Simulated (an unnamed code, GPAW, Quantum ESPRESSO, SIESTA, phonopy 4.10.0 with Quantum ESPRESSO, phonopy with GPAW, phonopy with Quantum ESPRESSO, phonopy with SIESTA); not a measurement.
# AlSi3 (Pm-3m): modes at Γ in several programs

Is this structure of AlSi3 (Pm-3m) stable at the zone centre, and do the programs agree?

Main program and level: Quantum ESPRESSO 7.5; DFT LDA, plane waves, GBRV ultrasoft pseudopotentials (first level).

The structure was built from a prototype and need not be the compound's stable phase.

## (1) Set-up

The structure is cubic, space group Pm-3m (No. 221). The conventional cell has a = 3.894 Å, b = 3.894 Å, c = 3.894 Å, α = 90.00°, β = 90.00°, γ = 90.00°. Al has 12 Si at 2.75 Å nearest. Nearest to Si lie 4 Al at 2.75 Å and 8 Si at 2.75 Å. Farther neighbours are not listed.

## (2) A first look

A cheap run with smearing and empty bands tells whether the crystal has a gap, which sets the smearing width and the k meshes later on.

This step: DFT LDA, scalar-relativistic, plane waves, PAW; PAW set soft_1 (unnamed code).

File input.yaml:

```yaml
crystal:
  lattice:
    - [3.89387599, 0.0, 0.0]
    - [0.0, 3.89387599, 0.0]
    - [0.0, 0.0, 3.89387599]
  atoms:
    - { symbol: Al, position: [0.0, 0.0, 0.0] }
    - { symbol: Si, position: [0.0, 0.5, 0.5] }
    - { symbol: Si, position: [0.5, 0.0, 0.5] }
    - { symbol: Si, position: [0.5, 0.5, 0.0] }
kpoints:
  mp_grid: { grid: [6, 6, 6] }
hamiltonian:
  xc: lda
  pseudopotentials: { kind: paw, paw: { folder: soft_1 }, xc_functional: pbe }
scf:
  occupations: { method: gaussian, width: 0.1 }
output:
  forces: true
  stress: true
  eigenvalues: true
```

The run is started by

```console
dft run input.yaml --threads 4 --pin off --max-ram 9216MiB --backend cpu --events-out ev --progress --plain --runs-dir out
```

Numbers of over 12 decimals in the logs are rounded to 6 here.

What it wrote:

```text
Engine: dft, x86_64-unknown-linux-gnu
Pseudopotentials: kind: paw
Pseudopotential: Al, paw, valence charge 3, recommended cutoff 420 eV (normal), soft_1/Al.paw
Pseudopotential: Si, paw, valence charge 4, recommended cutoff 420 eV (normal), soft_1/Si.paw
Functional definition: SPW92
  exchange = slater_x
  correlation = pw_c
Crystal: 4 atoms, lattice volume = 59.040 Å³
Basis set: ecut = 420 eV, 1189 PW (Γ)
Bands: 12, of which v1, the nominal top of the filled ones, is band 8 counted from 1 (7 counted from 0)
Symmetry: 48 space group operations
Space group: Pm-3m (ITA 221), of the structure as read, at distance tolerance 3.9e-5 Å
k-points: 20 of 216
Non-local potential: Al, projectors of the file, l = 0: 2, l = 1: 2, l = 2: 1
Non-local potential: Si, projectors of the file, l = 0: 2, l = 1: 2, l = 2: 1
PAW form: soft (Blöchl's): semilocal exchange-correlation on the pseudo side does not see the compensation charge
[...]
E_smearing   = -0.021711  (= −TS)
  E_closure    = 0.000000  (closes the sum)
  Σ components = -2337.503981   (vs F -2337.503981, Δ=0.00e0)
--- Forces (eV/Å), atoms counted from 1 ---
  atom   1  Al     0.00000000    -0.00000000    -0.00000000
  atom   2  Si    -0.00000000    -0.00000000     0.00000000
  atom   3  Si     0.00000000     0.00000000    -0.00000000
  atom   4  Si    -0.00000000     0.00000000     0.00000000
  max |Σ_I F_I| component: 1.74e-30 eV/Å
--- Stress (GPa, compression-positive) ---
       -2.750004      -0.000000       0.000000
       -0.000000      -2.750004       0.000000
        0.000000       0.000000      -2.750004
  P = ⅓ Tr σ = -2.7500 GPa (-27.500 kbar)
--- Band table (eV; the first three rows and the last of 20) ---
  k-point 0: bands = [... 4 lower, 5.4349, 5.4349, 7.5446, 13.0210, 13.0210, 13.0210, 14.3350, 14.3350]
  k-point 1: bands = [... 4 lower, 5.6758, 6.8976, 9.2409, 11.2804, 11.2804, 11.6485, 12.8834, 13.9469]
  k-point 2: bands = [... 4 lower, 6.3601, 7.8071, 9.1381, 9.1381, 9.7160, 10.8389, 12.7412, 14.5326]
  k-point 19: bands = [... 4 lower, 3.6746, 3.6746, 3.6746, 5.2556, 18.1562, 18.1562, 18.1915, 18.1915]
[key lines of the parts left out:]
SCF converged after 7 iterations
Free energy (F): -2337.503981 eV
Fermi energy:    9.863272 eV
```

It took 2.3 s on 4 threads of Intel Xeon at 2.70GHz, shared host; peak memory 0.3 GiB.

Numbers from this step:

```
pressure          : -2.750 GPa
volume per atom   : 14.76 Å³
gap on the k-mesh : 0 eV
```

No gap opens on this mesh, so smearing is kept; the start stands at -2.8 GPa.

## (3) Relaxing the cell, Quantum ESPRESSO LDA

A level has its own equilibrium cell, which is sought here; levels that aren't relaxed below take the first one's cell. Plane waves with GBRV ultrasoft potentials: the basis doesn't move with the atoms and converges with the cutoff.

This step: DFT LDA, plane waves, GBRV ultrasoft pseudopotentials (Quantum ESPRESSO 7.5).

File relax.py:

```python
import os
import numpy as np
from ase.io import read, write
from ase.calculators.espresso import Espresso, EspressoProfile
from ase.constraints import FixSymmetry
from ase.optimize import BFGS
from ase.filters import FrechetCellFilter

def calculator(label):
    return Espresso(profile=EspressoProfile(command='mpirun -n 4 pw.x -nk 4', pseudo_dir=os.path.abspath('pseudo')), directory=label,
                    pseudopotentials={'Al': 'Al.upf', 'Si': 'Si.upf'}, kpts=(12, 12, 12),
                    input_data=dict(ecutwfc=54.0, ecutrho=324.0, occupations='smearing', smearing='fd', degauss=0.00735, conv_thr=1e-10,
                                    mixing_beta=0.7, electron_maxstep=200, tprnfor=True, tstress=True))

atoms = read('POSCAR')
atoms.set_constraint(FixSymmetry(atoms, symprec=1e-3))
atoms.calc = calculator('relax')
opt = BFGS(FrechetCellFilter(atoms), trajectory='relax.traj')
if not opt.run(fmax=0.002, steps=80):
    raise RuntimeError('relaxation not converged')
print('cell', atoms.cell.cellpar().round(4), 'volume per atom', round(atoms.get_volume() / len(atoms), 4))
```

File POSCAR:

```
Al Si
 1.0000000000000000
     3.8938759900000002    0.0000000000000000    0.0000000000000000
     0.0000000000000000    3.8938759900000002    0.0000000000000000
     0.0000000000000000    0.0000000000000000    3.8938759900000002
 Al  Si 
   1   3
Direct
  0.0000000000000000  0.0000000000000000  0.0000000000000000
  0.0000000000000000  0.5000000000000000  0.5000000000000000
  0.5000000000000000  0.0000000000000000  0.5000000000000000
  0.5000000000000000  0.5000000000000000  0.0000000000000000
```

The run is started by

```console
python relax.py
```

What it wrote:

```text
[clock times left out]
Step          Energy          fmax
BFGS:    0     -482.275689        0.263343
BFGS:    1     -482.278540        0.242600
BFGS:    2     -482.293976        0.009859
BFGS:    3     -482.294002        0.000367
cell [ 3.8493  3.8493  3.8493 90.     90.     90.    ] volume per atom 14.259
```

Step by step:

```csv
step,energy less that of the first step (eV),volume (Å³)
1,0.0000,59.04
2,-0.0029,58.87
3,-0.0183,56.96
4,-0.0183,57.04
```

```csv
"conventional cell, symmetrised",before,after,change
a (Å),3.894,3.849,-1.1 %
b (Å),3.894,3.849,-1.1 %
c (Å),3.894,3.849,-1.1 %
volume (Å³/atom),14.76,14.26,-3.4 %
```

The relaxed structure:

```cif
data_structure
_symmetry_space_group_name_H-M 'P 1'
_symmetry_Int_Tables_number 1
_cell_length_a 3.8493
_cell_length_b 3.8493
_cell_length_c 3.8493
_cell_angle_alpha 90.000
_cell_angle_beta 90.000
_cell_angle_gamma 90.000
_cell_volume 57.04
loop_
_atom_site_label
_atom_site_type_symbol
_atom_site_fract_x
_atom_site_fract_y
_atom_site_fract_z
_atom_site_occupancy
Al1 Al 0.00000 0.00000 0.00000 1
Si2 Si 0.00000 0.50000 0.50000 1
Si3 Si 0.50000 0.00000 0.50000 1
Si4 Si 0.50000 0.50000 0.00000 1
```

Numbers from this step:

```yaml
volume_per_atom: 14.26 Å³
```

The cutoff is raised for this step, since the stress converges more slowly than the forces and a low one would shrink the cell.

## (4) Forces on displaced atoms, Quantum ESPRESSO LDA (own cell)

At the zone centre all cells move alike, so single atoms of the unit cell are moved, by 0.02 Å along the few directions that symmetry leaves unlike.

File forces.py:

```python
import os
import numpy as np
from ase.io import read, write
from ase.calculators.espresso import Espresso, EspressoProfile
from glob import glob

def calculator(label):
    return Espresso(profile=EspressoProfile(command='mpirun -n 4 pw.x -nk 4', pseudo_dir=os.path.abspath('pseudo')), directory=label,
                    pseudopotentials={'Al': 'Al.upf', 'Si': 'Si.upf'}, kpts=(12, 12, 12),
                    input_data=dict(ecutwfc=40.0, ecutrho=240.0, occupations='smearing', smearing='fd', degauss=0.00735, conv_thr=1e-10,
                                    mixing_beta=0.7, electron_maxstep=200, tprnfor=True, tstress=False))

forces = []
for name in sorted(glob('POSCAR-*')):
    atoms = read(name, format='vasp')
    atoms.calc = calculator(name.replace('POSCAR', 'disp'))
    forces.append(atoms.get_forces())
    print(name, 'energy', round(atoms.get_potential_energy(), 6), 'eV  largest force', round(float(abs(forces[-1]).max()), 5), 'eV/A', flush=True)
np.save('forces.npy', np.array(forces))
```

File POSCAR:

```
Al Si
 1.0000000000000000
     3.8493105999999999    0.0000000000000000    0.0000000000000000
     0.0000000000000000    3.8493105999999999    0.0000000000000000
     0.0000000000000000    0.0000000000000000    3.8493105999999999
 Al  Si 
   1   3
Direct
  0.0000000000000000  0.0000000000000000  0.0000000000000000
  0.0000000000000000  0.5000000000000000  0.5000000000000000
  0.5000000000000000  0.0000000000000000  0.5000000000000000
  0.5000000000000000  0.5000000000000000  0.0000000000000000
```

File displace.py:

```python
import phonopy
from phonopy.interface.calculator import read_crystal_structure, write_supercells_with_displacements

cell, info = read_crystal_structure('POSCAR', interface_mode='vasp')
ph = phonopy.Phonopy(cell, supercell_matrix=[1, 1, 1], primitive_matrix='P')
ph.generate_displacements(distance=0.02)
write_supercells_with_displacements('vasp', ph.supercell, ph.supercells_with_displacements)
ph.save('phonopy_disp.yaml')
print(len(ph.supercells_with_displacements), 'displaced supercells of', len(ph.supercell), 'atoms')
```

The run is started by

```console
python displace.py
python forces.py
```

What it wrote:

```text
POSCAR-001 energy -482.292831 eV  largest force 0.08101 eV/A
POSCAR-002 energy -482.293329 eV  largest force 0.04139 eV/A
```

The largest force components lie between 0.041 and 0.081 eV/Å. The forces are taken at 40 Ry, well under the cutoff of the relaxation, so they carry a larger basis error.

## (5) From forces to phonons, Quantum ESPRESSO LDA (own cell)

Forces over shifts give the constants, symmetry fills in the rest, and the drift of the forces is removed so that the acoustic modes vanish at Γ.

File phonons.py:

```python
import numpy as np
import phonopy

ph = phonopy.load('phonopy_disp.yaml', produce_fc=False, is_nac=False)
f = np.load('forces.npy')
ph.forces = f - f.mean(axis=1, keepdims=True)
ph.produce_force_constants()
ph.symmetrize_force_constants()
ph.run_qpoints([[0, 0, 0]])
print('THz', np.round(ph.qpoints.frequencies[0], 3))
ph.set_irreps([0, 0, 0], degeneracy_tolerance=0.05)
ph.show_irreps()
```

The run is started by

```console
python phonons.py
```

What it wrote:

```text
THz [-1.359 -1.359 -1.359 -0.     0.     0.     2.726  2.726  2.726  8.906
  8.906  8.906]

-------------------------------
  Irreducible representations
-------------------------------
q-point: [0. 0. 0.]
Point group: m-3m
Point group at q-point: m-3m

Original rotation matrices:

     1         2         3         4         5         6
 --------  --------  --------  --------  --------  --------
  1  0  0  -1  0  0   0 -1  0   0  1  0  -1  0  0   1  0  0
  0  1  0   0 -1  0   1  0  0  -1  0  0   0 -1  0   0  1  0
  0  0  1   0  0 -1   0  0  1   0  0 -1   0  0  1   0  0 -1

     7         8         9        10        11        12
 --------  --------  --------  --------  --------  --------
  0  1  0   0 -1  0   1  0  0  -1  0  0   0 -1  0   0  1  0
 -1  0  0   1  0  0   0 -1  0   0  1  0  -1  0  0   1  0  0
  0  0  1   0  0 -1   0  0 -1   0  0  1   0  0 -1   0  0  1

    13        14        15        16        17        18
 --------  --------  --------  --------  --------  --------
 -1  0  0   1  0  0   0  1  0   0 -1  0   0  0  1   0  0 -1
  0  1  0   0 -1  0   1  0  0  -1  0  0   1  0  0  -1  0  0
  0  0 -1   0  0  1   0  0 -1   0  0  1   0  1  0   0 -1  0

    19        20        21        22        23        24
 --------  --------  --------  --------  --------  --------
  0  0  1   0  0 -1   0  0  1   0  0 -1   0  0  1   0  0 -1
  0 -1  0   0  1  0  -1  0  0   1  0  0   0  1  0   0 -1  0
  1  0  0  -1  0  0   0 -1  0   0  1  0  -1  0  0   1  0  0

    25        26        27        28        29        30
 --------  --------  --------  --------  --------  --------
  0  0 -1   0  0  1   0  0 -1   0  0  1   0  0 -1   0  0  1
  1  0  0  -1  0  0   0 -1  0   0  1  0  -1  0  0   1  0  0
  0 -1  0   0  1  0  -1  0  0   1  0  0   0  1  0   0 -1  0

    31        32        33        34        35        36
 --------  --------  --------  --------  --------  --------
  0  0 -1   0  0  1   0  1  0   0 -1  0   1  0  0  -1  0  0
[...]
37        38        39        40        41        42
 --------  --------  --------  --------  --------  --------
[...]
43        44        45        46        47        48
 --------  --------  --------  --------  --------  --------
[...]
Transformation matrix:

 1.000  0.000  0.000
 0.000  1.000  0.000
 0.000  0.000  1.000

Rotation matrices after transformation matrix:

     E         i        C4        S4       C4^2       sgh
 --------  --------  --------  --------  --------  --------
[...]
C4        S4       C4^2       sgh       C2        sgd
 --------  --------  --------  --------  --------  --------
[...]
C4^2       sgh       C2        sgd       C3        S6
 --------  --------  --------  --------  --------  --------
[...]
C2        sgd       C3        S6        C4        S4
 --------  --------  --------  --------  --------  --------
[...]
C3        S6        C2        sgd       C3        S6
 --------  --------  --------  --------  --------  --------
[...]
C4        S4        C3        S6        C4        S4
 --------  --------  --------  --------  --------  --------
[...]
0  1  0   0 -1  0   0  0  1   0  0 -1   0  0  1   0  0 -1
  1  0  0  -1  0  0   1  0  0  -1  0  0   0 -1  0   0  1  0

    C3        S6        C2        sgd       C3        S6
 --------  --------  --------  --------  --------  --------
  0 -1  0   0  1  0  -1  0  0   1  0  0   0 -1  0   0  1  0
  0  0  1   0  0 -1   0  0  1   0  0 -1   0  0 -1   0  0  1
 -1  0  0   1  0  0   0  1  0   0 -1  0   1  0  0  -1  0  0

    C2        sgd       C3        S6        C4        S4
 --------  --------  --------  --------  --------  --------
 -1  0  0   1  0  0   0  1  0   0 -1  0   1  0  0  -1  0  0
  0  0 -1   0  0  1   0  0 -1   0  0  1   0  0 -1   0  0  1
  0 -1  0   0  1  0  -1  0  0   1  0  0   0  1  0   0 -1  0

Character table:

  1 (  -1.359): T1u
    ( 3,   0.0) ( 3, 180.0) ( 1,   0.0) ( 1, 180.0) ( 1, 180.0) ( 1,   0.0)
    ( 1,   0.0) ( 1, 180.0) ( 1, 180.0) ( 1,   0.0) ( 1, 180.0) ( 1,   0.0)
    ( 1, 180.0) ( 1,   0.0) ( 1, 180.0) ( 1,   0.0) ( 0,   0.0) ( 0,   0.0)
    ( 1, 180.0) ( 1,   0.0) ( 0,   0.0) ( 0,   0.0) ( 1,   0.0) ( 1, 180.0)
    ( 0,   0.0) ( 0,   0.0) ( 1, 180.0) ( 1,   0.0) ( 0,   0.0) ( 0,   0.0)
    ( 1,   0.0) ( 1, 180.0) ( 0,   0.0) ( 0,   0.0) ( 1,   0.0) ( 1, 180.0)
    ( 0,   0.0) ( 0,   0.0) ( 1, 180.0) ( 1,   0.0) ( 0,   0.0) ( 0,   0.0)
    ( 1, 180.0) ( 1,   0.0) ( 0,   0.0) ( 0,   0.0) ( 1,   0.0) ( 1, 180.0)

  4 (  -0.000): T1u
    ( 3,   0.0) ( 3, 180.0) ( 1,   0.0) ( 1, 180.0) ( 1, 180.0) ( 1,   0.0)
    ( 1,   0.0) ( 1, 180.0) ( 1, 180.0) ( 1,   0.0) ( 1, 180.0) ( 1,   0.0)
    ( 1, 180.0) ( 1,   0.0) ( 1, 180.0) ( 1,   0.0) ( 0,   0.0) ( 0,   0.0)
    ( 1, 180.0) ( 1,   0.0) ( 0,   0.0) ( 0,   0.0) ( 1,   0.0) ( 1, 180.0)
    ( 0,   0.0) ( 0,   0.0) ( 1, 180.0) ( 1,   0.0) ( 0,   0.0) ( 0,   0.0)
    ( 1,   0.0) ( 1, 180.0) ( 0,   0.0) ( 0,   0.0) ( 1,   0.0) ( 1, 180.0)
    ( 0,   0.0) ( 0,   0.0) ( 1, 180.0) ( 1,   0.0) ( 0,   0.0) ( 0,   0.0)
    ( 1, 180.0) ( 1,   0.0) ( 0,   0.0) ( 0,   0.0) ( 1,   0.0) ( 1, 180.0)

  7 (   2.726): T2u
[...]
10 (   8.906): T1u
    ( 3,   0.0) ( 3, 180.0) ( 1,   0.0) ( 1, 180.0) ( 1, 180.0) ( 1,   0.0)
    ( 1,   0.0) ( 1, 180.0) ( 1, 180.0) ( 1,   0.0) ( 1, 180.0) ( 1,   0.0)
    ( 1, 180.0) ( 1,   0.0) ( 1, 180.0) ( 1,   0.0) ( 0,   0.0) ( 0,   0.0)
    ( 1, 180.0) ( 1,   0.0) ( 0,   0.0) ( 0,   0.0) ( 1,   0.0) ( 1, 180.0)
    ( 0,   0.0) ( 0,   0.0) ( 1, 180.0) ( 1,   0.0) ( 0,   0.0) ( 0,   0.0)
    ( 1,   0.0) ( 1, 180.0) ( 0,   0.0) ( 0,   0.0) ( 1,   0.0) ( 1, 180.0)
    ( 0,   0.0) ( 0,   0.0) ( 1, 180.0) ( 1,   0.0) ( 0,   0.0) ( 0,   0.0)
    ( 1, 180.0) ( 1,   0.0) ( 0,   0.0) ( 0,   0.0) ( 1,   0.0) ( 1, 180.0)
```

Worked out from the results:

```
highest optical zone-centre mode (no LO-TO term) : 297.1 cm⁻¹
lowest optical zone-centre mode                  : -45.32 cm⁻¹
```

No LO-TO term; unit eigenvectors of the mass-weighted matrix. Modes at Γ, with each element's share of the kinetic energy (negative means imaginary):

```csv
mode,frequency (cm⁻¹),symmetry,Al %,Si %
1,-45.3,T1u,29,71
2,-45.3,T1u,29,71
3,-45.3,T1u,29,71
4,0.0,T1u,24,76
5,0.0,T1u,24,76
6,0.0,T1u,24,76
7,90.9,T2u,0,100
8,90.9,T2u,0,100
9,90.9,T2u,0,100
10,297.1,T1u,47,53
11,297.1,T1u,47,53
12,297.1,T1u,47,53
```

Displacements in mode 3 (-45.3 cm⁻¹), the largest set to 1:
```
Al1 -0.67  0.10 -0.13
Si2  1.00  0.03 -0.03
Si3 -0.18 -0.15 -0.03
Si4 -0.18  0.03  0.19
```

Displacements in mode 12 (297.1 cm⁻¹), the largest set to 1:
```
Al1  0.00  0.05  1.00
Si2  0.00 -0.03 -0.68
Si3  0.00  0.02 -0.68
Si4  0.00 -0.03  0.40
```

The lowest optical mode at Γ is imaginary, 45i cm⁻¹.

## (6) The level's own cell, GPAW LDA

A level has its own equilibrium cell, which is sought here; levels that aren't relaxed below take the first one's cell. Plane waves don't move with the atoms and converge with the cutoff; the PAW setups add fixed atomic parts.

This step: DFT LDA, scalar-relativistic, plane waves, GPAW PAW setups (GPAW 26.7.0).

File relax.py:

```python
import os
import numpy as np
from ase.io import read, write
from gpaw import GPAW, PW, FermiDirac
from ase.constraints import FixSymmetry
from ase.optimize import BFGS
from ase.filters import FrechetCellFilter

def calculator(label):
    return GPAW(mode=PW(650), xc='LDA', kpts={'size': (12, 12, 12), 'gamma': True}, occupations=FermiDirac(0.1),
                convergence={'forces': 1e-4, 'density': 1e-7}, maxiter=200, txt=label + '.txt')

atoms = read('POSCAR')
atoms.set_constraint(FixSymmetry(atoms, symprec=1e-3))
atoms.calc = calculator('relax')
opt = BFGS(FrechetCellFilter(atoms), trajectory='relax.traj')
if not opt.run(fmax=0.002, steps=80):
    raise RuntimeError('relaxation not converged')
print('cell', atoms.cell.cellpar().round(4), 'volume per atom', round(atoms.get_volume() / len(atoms), 4))
```

POSCAR is that of step 4.

The run is started by

```console
mpirun -n 4 gpaw python relax.py
```

What it wrote:

```text
[clock times left out]
Step          Energy          fmax
BFGS:    0      -20.815077        0.031932
BFGS:    1      -20.815120        0.029186
BFGS:    2      -20.815340        0.000139
cell [ 3.8544  3.8544  3.8544 90.     90.     90.    ] volume per atom 14.3158
cell [ 3.8544  3.8544  3.8544 90.     90.     90.    ] volume per atom 14.3158
cell [ 3.8544  3.8544  3.8544 90.     90.     90.    ] volume per atom 14.3158
cell [ 3.8544  3.8544  3.8544 90.     90.     90.    ] volume per atom 14.3158
```

The steps of the relaxation:

```csv
step,energy less that of the first step (eV),volume (Å³)
1,0.0000,57.04
2,0.0000,57.06
3,-0.0003,57.26
```

```csv
"conventional cell, symmetrised",before,after,change
a (Å),3.849,3.854,+0.1 %
b (Å),3.849,3.854,+0.1 %
c (Å),3.849,3.854,+0.1 %
volume (Å³/atom),14.26,14.32,+0.4 %
```

Final coordinates:

```
CELL_PARAMETERS angstrom
3.85442 0.00000 0.00000
0.00000 3.85442 0.00000
0.00000 0.00000 3.85442
ATOMIC_POSITIONS crystal
Al 0.00000 0.00000 0.00000
Si 0.00000 0.50000 0.50000
Si 0.50000 0.00000 0.50000
Si 0.50000 0.50000 0.00000
```

Numbers from this step:

```yaml
volume_per_atom: 14.32 Å³
```

Its volume is 0.4 % above that of the first level. The cutoff is raised for this step, since the stress converges more slowly than the forces and a low one would shrink the cell.

## (7) Forces on displaced atoms, GPAW LDA (own cell)

File forces.py:

```python
import os
import numpy as np
from ase.io import read, write
from gpaw import GPAW, PW, FermiDirac
from glob import glob
from ase.parallel import parprint, world

def calculator(label):
    return GPAW(mode=PW(500), xc='LDA', kpts={'size': (12, 12, 12), 'gamma': True}, occupations=FermiDirac(0.1),
                convergence={'forces': 1e-4, 'density': 1e-7}, maxiter=200, txt=label + '.txt')

forces = []
for name in sorted(glob('POSCAR-*')):
    atoms = read(name, format='vasp')
    atoms.calc = calculator(name.replace('POSCAR', 'disp'))
    forces.append(atoms.get_forces())
    parprint(name, 'energy', round(atoms.get_potential_energy(), 6), 'eV  largest force', round(float(abs(forces[-1]).max()), 5), 'eV/A', flush=True)
if world.rank == 0:
    np.save('forces.npy', np.array(forces))
```

File POSCAR:

```
Al Si
 1.0000000000000000
     3.8544196000000017    0.0000000000000000    0.0000000000000000
     0.0000000000000000    3.8544196000000017    0.0000000000000000
     0.0000000000000000    0.0000000000000000    3.8544196000000017
 Al  Si 
   1   3
Direct
  0.0000000000000000  0.0000000000000000  0.0000000000000000
  0.0000000000000000  0.5000000000000000  0.5000000000000000
  0.5000000000000000  0.0000000000000000  0.5000000000000000
  0.5000000000000000  0.5000000000000000  0.0000000000000000
```

displace.py is that of step 4.

The run is started by

```console
python displace.py
mpirun -n 4 gpaw python forces.py
```

What it wrote:

```text
POSCAR-001 energy -20.787017 eV  largest force 0.08025 eV/A
POSCAR-002 energy -20.78752 eV  largest force 0.04112 eV/A
```

Hardware: 4 MPI ranks.

Worked out from the results:

* net force left over, by displaced cell: 0, 0 eV/Å

The largest force components lie between 0.041 and 0.080 eV/Å.

(Part 1 of 2 ends here.)

[Host names and launcher messages were left out of these logs when they were recorded.]

[Logs are printed without paths, hosts, clocks, repeated set-up lines and the standing remarks that a program may print on its own settings, such as how far it seeks lower states.]

[Hosts, paths, dates, database ids (printed as entryN), source tags and the programs' standing remarks are cut or masked in the printed files.]
